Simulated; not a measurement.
# Rock-salt LiH, size series (216 atoms) under strain, part 2 of 2

Aim: relax rock-salt LiH, size series (216 atoms), then change its volume and shape to read moduli from the stress.

Kohn-Sham DFT, PBE, PAW (set soft_2), plane waves.

The cell: 108 Li and 108 H. Sampling is at Γ alone.

So far. Step 3 (Cell and atoms relaxed): The relaxation converged after 3 steps, with a largest force component of 0 eV/Å.

## Step 5: Volume -3 %

The relaxed cell is scaled evenly and the atoms are relaxed again; the stress at the end gives one point of P(V).

Input file input.yaml:

```yaml
crystal:
  lattice:
    - [11.95885, 0.0, 0.0]
    - [0.0, 11.95885, 0.0]
    - [0.0, 0.0, 11.95885]
  atoms:
    [... the 216 atom lines of step 2 ...]
kpoints:
  mp_grid: { grid: [1, 1, 1] }
hamiltonian:
  xc: pbe
scf:
  occupations: { method: fixed }
output:
  forces: true
  eigenvalues: true
  stress: true
relax:
  f_tol: 0.05
  max_steps: 70
```

Run with:

```
$ dft run input.yaml --threads 4 --pin off --max-ram 8192MiB --backend cpu --events-out ev --progress --plain --runs-dir out
```

Numbers of over 12 decimals in the logs are rounded to 6 here.

The program printed:

```text
[...]
Warning: output.stress: scf.convergence.dr2_threshold = 1e-7 eV (the SCF's general default) is looser than the 1.08e-8 eV advised for a printed stress (1e-10 eV for each atom of the cell: 216, of which 108 are counted). What an SCF threshold leaves in a stress goes as its square root, and in the free energy as the threshold itself, and one threshold admits the most on a small cell: [...]
[...]
Crystal: 216 atoms, lattice volume = 1710.284 Å³
Basis set: ecut = 420 eV, 33371 PW (Γ), exchange–correlation on 160×160×160 points (8 copies of the dense FFT grid, shifted against one another)
Bands: 432, of which v1, the nominal top of the filled ones, is band 216 counted from 1 (215 counted from 0)
Symmetry: 5184 space group operations
[...]
k-points: 1
[...]
SCF iter   1: F=—  HF=-23907.739227 eV  |F-HF|=—  |Δ(HF+E_count)|=         —  Δρ=1.42e-3  dr2=3.30e-2  ethr=1.77e-3  ⟨swp⟩=4.0  Hψ=1386  notcnv=0  defer=213
[...]
SCF iter   6: F=-23907.738796 eV  HF=-23907.738796 eV  |F-HF|=1.49e-10  |Δ(HF+E_count)|=   1.69e-8  Δρ=8.13e-8  dr2=3.51e-11  ethr=2.30e-12  ⟨swp⟩=18.0  Hψ=4388  notcnv=0
SCF 1 converged in 6 iterations: F = -23907.738796 eV  dr2 = 3.51e-11
[...]
relax step   1: F+E_penalty+E_count = -23907.73879551 eV  Δ(F+E_penalty+E_count) = +0.000e0 eV  max|allowed force component| = 9.664e-26 eV/Å  Δτ_max = 0.0000 Å  (6 SCF iters, accepted)
SCF converged after 6 iterations
Free energy (F): -23907.738796 eV
[...]
Internal energy: -23907.738796 eV  (E = F + TS)
E sigma→0 (E₀):  -23907.738796 eV
Fermi energy:    0.855925 eV
[...]
atom 215  Li    -0.00000000    -0.00000000     0.00000000
  atom 216  H      0.00000000     0.00000000     0.00000000
  max |Σ_I F_I| component: 2.16e-24 eV/Å
--- Stress (GPa, compression-positive) ---
        1.123809      -0.000000       0.000000
       -0.000000       1.123809      -0.000000
        0.000000      -0.000000       1.123809
  P = ⅓ Tr σ = 1.1238 GPa (11.238 kbar)
--- Band table (eV) ---
[...]
--- Relaxed structure (1 steps of the walk, 1 accepted, 0 SCFs on fresh bases) ---
  F+E_penalty+E_count = -23907.73879551 eV   max|allowed force component| = 9.664e-26 eV/Å
  atoms:
    - { symbol: Li, position: [0.0, 0.0, 0.0] }
    - { symbol: H, position: [0.166667, 0.0, 0.0] }
    - { symbol: Li, position: [0.0, 0.166667, 0.166667] }
    - { symbol: H, position: [0.166667, 0.166667, 0.166667] }
[...]
- { symbol: H, position: [0.666667, 0.833333, 0.666667] }
```

Run time: 42 s. Hardware: 4 threads of Arm Neoverse N1, shared host; peak memory 2 GiB; 2.6 min of CPU time.

The program notes that the SCF threshold is loose for the stress.

The relaxation converged after 1 steps, 0 eV below its start, with a largest force component of 0 eV/Å.

Volume -3 %: the energy stands 0.179 eV above that of the reference, at a pressure of 1.12 GPa.

## Step 6: Volume +3 %

The relaxed cell is scaled to another volume.

Input and log are left out; they have the form of those shown for this kind of step.

Wall time 46 s (4 threads of Arm Neoverse N1, shared host); peak memory 2.2 GiB.

The relaxation converged after 1 steps, 0 eV below its start, with a largest force component of 0 eV/Å.

Volume +3 %: the energy stands 0.184 eV above that of the reference, at a pressure of -1.05 GPa.

## Step 7: Volume -6 %

The relaxed cell is scaled to another volume.

Input and log are left out; they have the form of those shown for this kind of step.

The job ended after 40 s (4 threads of Arm Neoverse N1, shared host; peak memory 2 GiB).

The relaxation converged after 1 steps, 0 eV below its start, with a largest force component of 0 eV/Å.

Volume -6 %: the energy stands 0.762 eV above that of the reference, at a pressure of 2.44 GPa.

## Step 8: Volume +6 %

The relaxed cell is scaled to another volume.

Input and log are left out; they have the form of those shown for this kind of step.

Run time: 46 s. Hardware: 4 threads of Arm Neoverse N1, shared host; peak memory 2.2 GiB.

The relaxation converged after 1 steps, 0 eV below its start, with a largest force component of 0 eV/Å.

Volume +6 %: the energy stands 0.684 eV above that of the reference, at a pressure of -1.94 GPa.

## Step 9: Volume -10 %

The relaxed cell is scaled to another volume.

Input and log are left out; they have the form of those shown for this kind of step.

The job ended after 39 s (4 threads of Arm Neoverse N1, shared host; peak memory 1.9 GiB).

The relaxation converged after 1 steps, 0 eV below its start, with a largest force component of 0 eV/Å.

Volume -10 %: the energy stands 2.27 eV above that of the reference, at a pressure of 4.49 GPa.

## Step 10: Stretched by 1 % along x

The relaxed cell is strained along x alone, which gives the stiffness along x and its coupling to y and z.

input.yaml, the sections that differ from step 5:

```yaml
crystal:
  lattice:
    - [12.2017, 0.0, 0.0]
    - [0.0, 12.08089, 0.0]
    - [0.0, 0.0, 12.08089]
  atoms:
    [... the 216 atom lines of step 2 ...]
# kpoints, hamiltonian, scf, output, relax: as in step 5
```

The program printed:

```text
[...]
Crystal: 216 atoms, lattice volume = 1780.813 Å³
Basis set: ecut = 420 eV, 34777 PW (Γ), exchange–correlation on 180×162×162 points (8 copies of the dense FFT grid, shifted against one another)
Bands: 432, of which v1, the nominal top of the filled ones, is band 216 counted from 1 (215 counted from 0)
Symmetry: 1728 space group operations
[...]
k-points: 1
[...]
SCF iter   1: F=—  HF=-23907.873132 eV  |F-HF|=—  |Δ(HF+E_count)|=         —  Δρ=1.24e-3  dr2=2.64e-2  ethr=1.77e-3  ⟨swp⟩=4.0  Hψ=1425  notcnv=0  defer=201
[...]
SCF iter   6: F=-23907.869574 eV  HF=-23907.869574 eV  |F-HF|=5.09e-10  |Δ(HF+E_count)|=   5.90e-8  Δρ=1.45e-7  dr2=2.82e-10  ethr=5.42e-12  ⟨swp⟩=19.0  Hψ=4175  notcnv=0
SCF 1 converged in 6 iterations: F = -23907.869574 eV  dr2 = 2.82e-10
[...]
relax step   1: F+E_penalty+E_count = -23907.86957432 eV  Δ(F+E_penalty+E_count) = +0.000e0 eV  max|allowed force component| = 3.560e-25 eV/Å  Δτ_max = 0.0000 Å  (6 SCF iters, accepted)
SCF converged after 6 iterations
Free energy (F): -23907.869574 eV
[...]
Internal energy: -23907.869574 eV  (E = F + TS)
E sigma→0 (E₀):  -23907.869574 eV
Fermi energy:    0.664436 eV
[...]
atom 215  Li    -0.00000000     0.00000000    -0.00000000
  atom 216  H     -0.00000000     0.00000000    -0.00000000
  max |Σ_I F_I| component: 2.66e-24 eV/Å
--- Stress (GPa, compression-positive) ---
       -0.789107       0.000000       0.000000
        0.000000      -0.175927       0.000000
       -0.000000      -0.000000      -0.175927
  P = ⅓ Tr σ = -0.3803 GPa (-3.803 kbar)
--- Band table (eV) ---
[...]
--- Relaxed structure (1 steps of the walk, 1 accepted, 0 SCFs on fresh bases) ---
  F+E_penalty+E_count = -23907.86957432 eV   max|allowed force component| = 3.560e-25 eV/Å
  atoms:
    - { symbol: Li, position: [0.0, 0.0, 0.0] }
    - { symbol: H, position: [0.166667, 0.0, 0.0] }
    - { symbol: Li, position: [0.0, 0.166667, 0.166667] }
    - { symbol: H, position: [0.166667, 0.166667, 0.166667] }
[...]
- { symbol: H, position: [0.666667, 0.833333, 0.666667] }
```

Wall time 45 s (4 threads); peak memory 2.1 GiB.

The relaxation converged after 1 steps, 0 eV below its start, with a largest force component of 0 eV/Å.

Stretched by 1 % along x: the energy stands 0.0481 eV above that of the reference, at a pressure of -0.380 GPa.

## Step 11: Compressed by 1 % along x

The relaxed cell is strained along x alone, which gives the stiffness along x and its coupling to y and z.

Changes to input.yaml since step 10:

```diff
@@ -2,3 +2,3 @@
   lattice:
-    - [12.2017, 0.0, 0.0]
+    - [11.96008, 0.0, 0.0]
     - [0.0, 12.08089, 0.0]
```

The program printed:

```text
[...]
Crystal: 216 atoms, lattice volume = 1745.549 Å³
Basis set: ecut = 420 eV, 34103 PW (Γ), exchange–correlation on 160×162×162 points (8 copies of the dense FFT grid, shifted against one another)
Bands: 432, of which v1, the nominal top of the filled ones, is band 216 counted from 1 (215 counted from 0)
Symmetry: 1728 space group operations
[...]
k-points: 1
[...]
SCF iter   1: F=—  HF=-23907.873297 eV  |F-HF|=—  |Δ(HF+E_count)|=         —  Δρ=1.32e-3  dr2=2.94e-2  ethr=1.77e-3  ⟨swp⟩=4.0  Hψ=1414  notcnv=0  defer=201
[...]
SCF iter   5: F=-23907.874733 eV  HF=-23907.874733 eV  |F-HF|=1.88e-8  |Δ(HF+E_count)|=   3.83e-7  Δρ=1.12e-6  dr2=9.41e-9  ethr=5.12e-11  ⟨swp⟩=4.0  Hψ=520  notcnv=0  defer=209
SCF iter   6: F=-23907.874733 eV  HF=-23907.874733 eV  |F-HF|=1.46e-10  |Δ(HF+E_count)|=   2.08e-8  Δρ=9.40e-8  dr2=5.70e-11  ethr=2.18e-12  ⟨swp⟩=20.0  Hψ=4152  notcnv=0
SCF 1 converged in 6 iterations: F = -23907.874733 eV  dr2 = 5.70e-11
[...]
relax step   1: F+E_penalty+E_count = -23907.87473324 eV  Δ(F+E_penalty+E_count) = +0.000e0 eV  max|allowed force component| = 2.349e-25 eV/Å  Δτ_max = 0.0000 Å  (6 SCF iters, accepted)
SCF converged after 6 iterations
Free energy (F): -23907.874733 eV
[...]
Internal energy: -23907.874733 eV  (E = F + TS)
E sigma→0 (E₀):  -23907.874733 eV
Fermi energy:    0.796606 eV
[...]
Σ components = -23907.874733   (vs F -23907.874733, Δ=0.00e0)
[...]
atom 216  H     -0.00000000    -0.00000000    -0.00000000
  max |Σ_I F_I| component: 1.13e-24 eV/Å
--- Stress (GPa, compression-positive) ---
        0.791814      -0.000000       0.000000
       -0.000000       0.115287      -0.000000
       -0.000000      -0.000000       0.115287
  P = ⅓ Tr σ = 0.3408 GPa (3.408 kbar)
--- Band table (eV) ---
[...]
--- Relaxed structure (1 steps of the walk, 1 accepted, 0 SCFs on fresh bases) ---
  F+E_penalty+E_count = -23907.87473324 eV   max|allowed force component| = 2.349e-25 eV/Å
  atoms:
    - { symbol: Li, position: [0.0, 0.0, 0.0] }
    - { symbol: H, position: [0.166667, 0.0, 0.0] }
    - { symbol: Li, position: [0.0, 0.166667, 0.166667] }
    - { symbol: H, position: [0.166667, 0.166667, 0.166667] }
[...]
- { symbol: H, position: [0.666667, 0.833333, 0.666667] }
```

The job ended after 42 s (4 threads; peak memory 2 GiB).

The relaxation converged after 1 steps, 0 eV below its start, with a largest force component of 0 eV/Å.

Compressed by 1 % along x: the energy stands 0.0429 eV above that of the reference, at a pressure of 0.341 GPa.

## Step 12: Sheared by 2 % in xy

A shear of the relaxed cell gives the modulus that volume changes can't reach.

Changes to input.yaml since step 11:

```diff
@@ -2,4 +2,4 @@
   lattice:
-    - [11.96008, 0.0, 0.0]
-    - [0.0, 12.08089, 0.0]
+    - [12.08089, 0.12081, 0.0]
+    - [0.12081, 12.08089, 0.0]
     - [0.0, 0.0, 12.08089]
```

The program printed:

```text
[...]
Crystal: 216 atoms, lattice volume = 1763.004 Å³
Basis set: ecut = 420 eV, 34433 PW (Γ), exchange–correlation on 162×162×162 points (8 copies of the dense FFT grid, shifted against one another)
Bands: 432, of which v1, the nominal top of the filled ones, is band 216 counted from 1 (215 counted from 0)
Symmetry: 864 space group operations
[...]
k-points: 1
[...]
SCF iter   1: F=—  HF=-23907.810353 eV  |F-HF|=—  |Δ(HF+E_count)|=         —  Δρ=1.28e-3  dr2=2.79e-2  ethr=1.77e-3  ⟨swp⟩=4.0  Hψ=1418  notcnv=0  defer=211
[...]
SCF iter   5: F=-23907.812743 eV  HF=-23907.812743 eV  |F-HF|=1.61e-8  |Δ(HF+E_count)|=   4.80e-7  Δρ=1.18e-6  dr2=1.30e-8  ethr=7.63e-11  ⟨swp⟩=4.0  Hψ=634  notcnv=0  defer=209
SCF iter   6: F=-23907.812743 eV  HF=-23907.812743 eV  |F-HF|=1.46e-10  |Δ(HF+E_count)|=   1.82e-8  Δρ=7.62e-8  dr2=4.19e-11  ethr=3.01e-12  ⟨swp⟩=18.0  Hψ=4067  notcnv=0
SCF 1 converged in 6 iterations: F = -23907.812743 eV  dr2 = 4.19e-11
[...]
relax step   1: F+E_penalty+E_count = -23907.81274296 eV  Δ(F+E_penalty+E_count) = +0.000e0 eV  max|allowed force component| = 7.211e-25 eV/Å  Δτ_max = 0.0000 Å  (6 SCF iters, accepted)
SCF converged after 6 iterations
Free energy (F): -23907.812743 eV
[...]
Internal energy: -23907.812743 eV  (E = F + TS)
E sigma→0 (E₀):  -23907.812743 eV
Fermi energy:    0.694663 eV
[...]
Σ components = -23907.812743   (vs F -23907.812743, Δ=0.00e0)
[...]
atom 216  H     -0.00000000     0.00000000     0.00000000
  max |Σ_I F_I| component: 3.38e-25 eV/Å
--- Stress (GPa, compression-positive) ---
       -0.019964      -0.928307       0.000000
       -0.928307      -0.019964       0.000000
        0.000000       0.000000      -0.050438
  P = ⅓ Tr σ = -0.0301 GPa (-0.301 kbar)
--- Band table (eV) ---
[...]
--- Relaxed structure (1 steps of the walk, 1 accepted, 0 SCFs on fresh bases) ---
  F+E_penalty+E_count = -23907.81274296 eV   max|allowed force component| = 7.211e-25 eV/Å
  atoms:
    - { symbol: Li, position: [0.0, 0.0, 0.0] }
    - { symbol: H, position: [0.166667, 6.505213034913027e-19, 0.0] }
    - { symbol: Li, position: [6.505213034913027e-19, 0.166667, 0.166667] }
    - { symbol: H, position: [0.166667, 0.166667, 0.166667] }
[...]
- { symbol: H, position: [0.666667, 0.833333, 0.666667] }
```

The job ended after 44 s (4 threads; peak memory 2.1 GiB).

The relaxation converged after 1 steps, 0 eV below its start, with a largest force component of 0 eV/Å.

Sheared by 2 % in xy: the energy stands 0.105 eV above that of the reference, at a pressure of -0.0301 GPa.

## Step 13: Pressure against volume

Atoms are relaxed at each volume, in the scaled cell.

```csv
volume change (%),volume (Å³/atom),energy change (meV/atom),pressure (GPa),largest move on relaxing (Å),bonds,gap (eV)
-10,7.347,10.50,4.49,0.00,648,2.89
-6,7.673,3.53,2.44,0.00,648,2.93
-3,7.918,0.83,1.12,0.00,648,2.95
+0,8.163,0.00,-0.03,-,648,2.98
+3,8.408,0.85,-1.05,0.00,648,3.00
+6,8.653,3.17,-1.94,0.00,648,3.02
```

## Step 14: Uniaxial strain and shear

Stress (GPa, compression positive) less that of the relaxed cell, atoms relaxed:

```csv
strain,xx,yy,zz,xy,energy change (meV/atom)
stretched by 1 % along x,-0.756,-0.143,-0.143,0.000,0.22
compressed by 1 % along x,0.825,0.149,0.149,0.000,0.20
sheared by 2 % in xy,0.013,0.013,-0.017,-0.928,0.49
```

## Step 15: What came out

The bulk modulus, from the slope of pressure against ln V over the three points nearest the relaxed volume, is 36.2 GPa; a quadratic over all points gives a pressure derivative of about 3.5. The gap goes from 2.89 eV at the smallest volume to 3.02 eV at the largest, +0.8 eV per unit of ln V by a straight line, on the run's k-points. In the Cartesian axes of the cell, finite differences give C11 = 79.0, C12 = 14.6, C13 = 14.6 and C66 = 46.4 GPa (the shear of 2 % is the engineering strain, εxy = 0.01). The mean of C11, C12 and C13, which equals the bulk modulus in a cubic or isotropic solid, is 36.1 GPa: it agrees with the bulk modulus within 10 %.

Caveats: Strains are finite and relaxations stop at the force tolerance of the input, which can leave moduli too stiff; they are those of a static cell at zero temperature. Volumes are changed with the cell's shape held, so in an anisotropic solid the modulus lies over the one under free hydrostatic load. The program notes that the SCF threshold of the relaxations is loose for the stress.

The DFT runs together took 8.2 min of wall time.

[Logs are printed without paths, hosts, clocks, repeated set-up lines and the standing remarks that a program may print on its own settings, such as how far it seeks lower states.]

[Hosts, paths, dates, database ids (printed as entryN), source tags and the programs' standing remarks are cut or masked in the printed files.]
